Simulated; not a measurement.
The compound is OsBr2 (1T sheet).

The cell holds 3 atoms: 1 Os and 2 Br. Cell: a = 3.752 Å, b = 3.752 Å, c = 30.253 Å, α = 90.0°, β = 90.0°, γ = 120.0°. Vacuum lies along c.

```
Os Br
1.0
     0.00000    2.65291    2.65291
     2.65291   -2.65291    0.00000
    17.46662   17.46662  -17.46662
Os Br
1 2
Cartesian
  5.5502 5.5502 -5.5502
  8.0292 5.3762 -5.3762
  5.7242 5.7242 -3.0713
```

The structure was relaxed with LDA. The structure was generated from a model, not taken from a measurement. The runs that relaxed it are not among those shown. The program's search for lower electronic states was switched off, so nothing shows that the state found is the lowest. Spin-orbit coupling is left out unless a run names it. PAW set soft_2, made with PBE.

A constrained-RPA run (non-magnetic LDA; Os t2g + anion p, bands v9 to v1, 6×6×1 mesh, medium accuracy) builds 9 functions on bands 7.9 eV wide, with 18.0 electrons in the window. The bare on-site interaction is 12.7 eV and the bare J 0.50 eV.

Estimate U, U′ and J.

On the Os t2g shell, U = 2.93 eV (23 % of the bare value), U′ = 2.22 eV, J = 0.33 eV.

The parent state is non-magnetic and the interaction static (zero frequency); U depends on the window and the orbitals, so it belongs to this model alone. Spin-orbit coupling, which is strong for atoms this heavy, is left out. A window that holds the anion p bands defines a model with explicit ligands; its U belongs to that model and is not the U of DFT+U.

The run (SCF and constrained RPA, LDA, OsBr2, 3 atoms, k-mesh 6×6×1, cutoff 420 eV, screening k-mesh 6×6×1) took 6.7 min on 4 threads of Arm Neoverse V1, shared host.

[Paths, hosts, dates, memory and timing lines, banners, echoed tables and standing remarks are left out of the program output.]

[Logs are printed without paths, hosts, clocks, repeated set-up lines and the standing remarks that a program may print on its own settings, such as how far it seeks lower states.]

[Runs of the session that timed out or met a known fault of the program may be left out.]

[Hosts, paths, dates, database ids (printed as entryN), source tags and the programs' standing remarks are cut or masked in the printed files.]
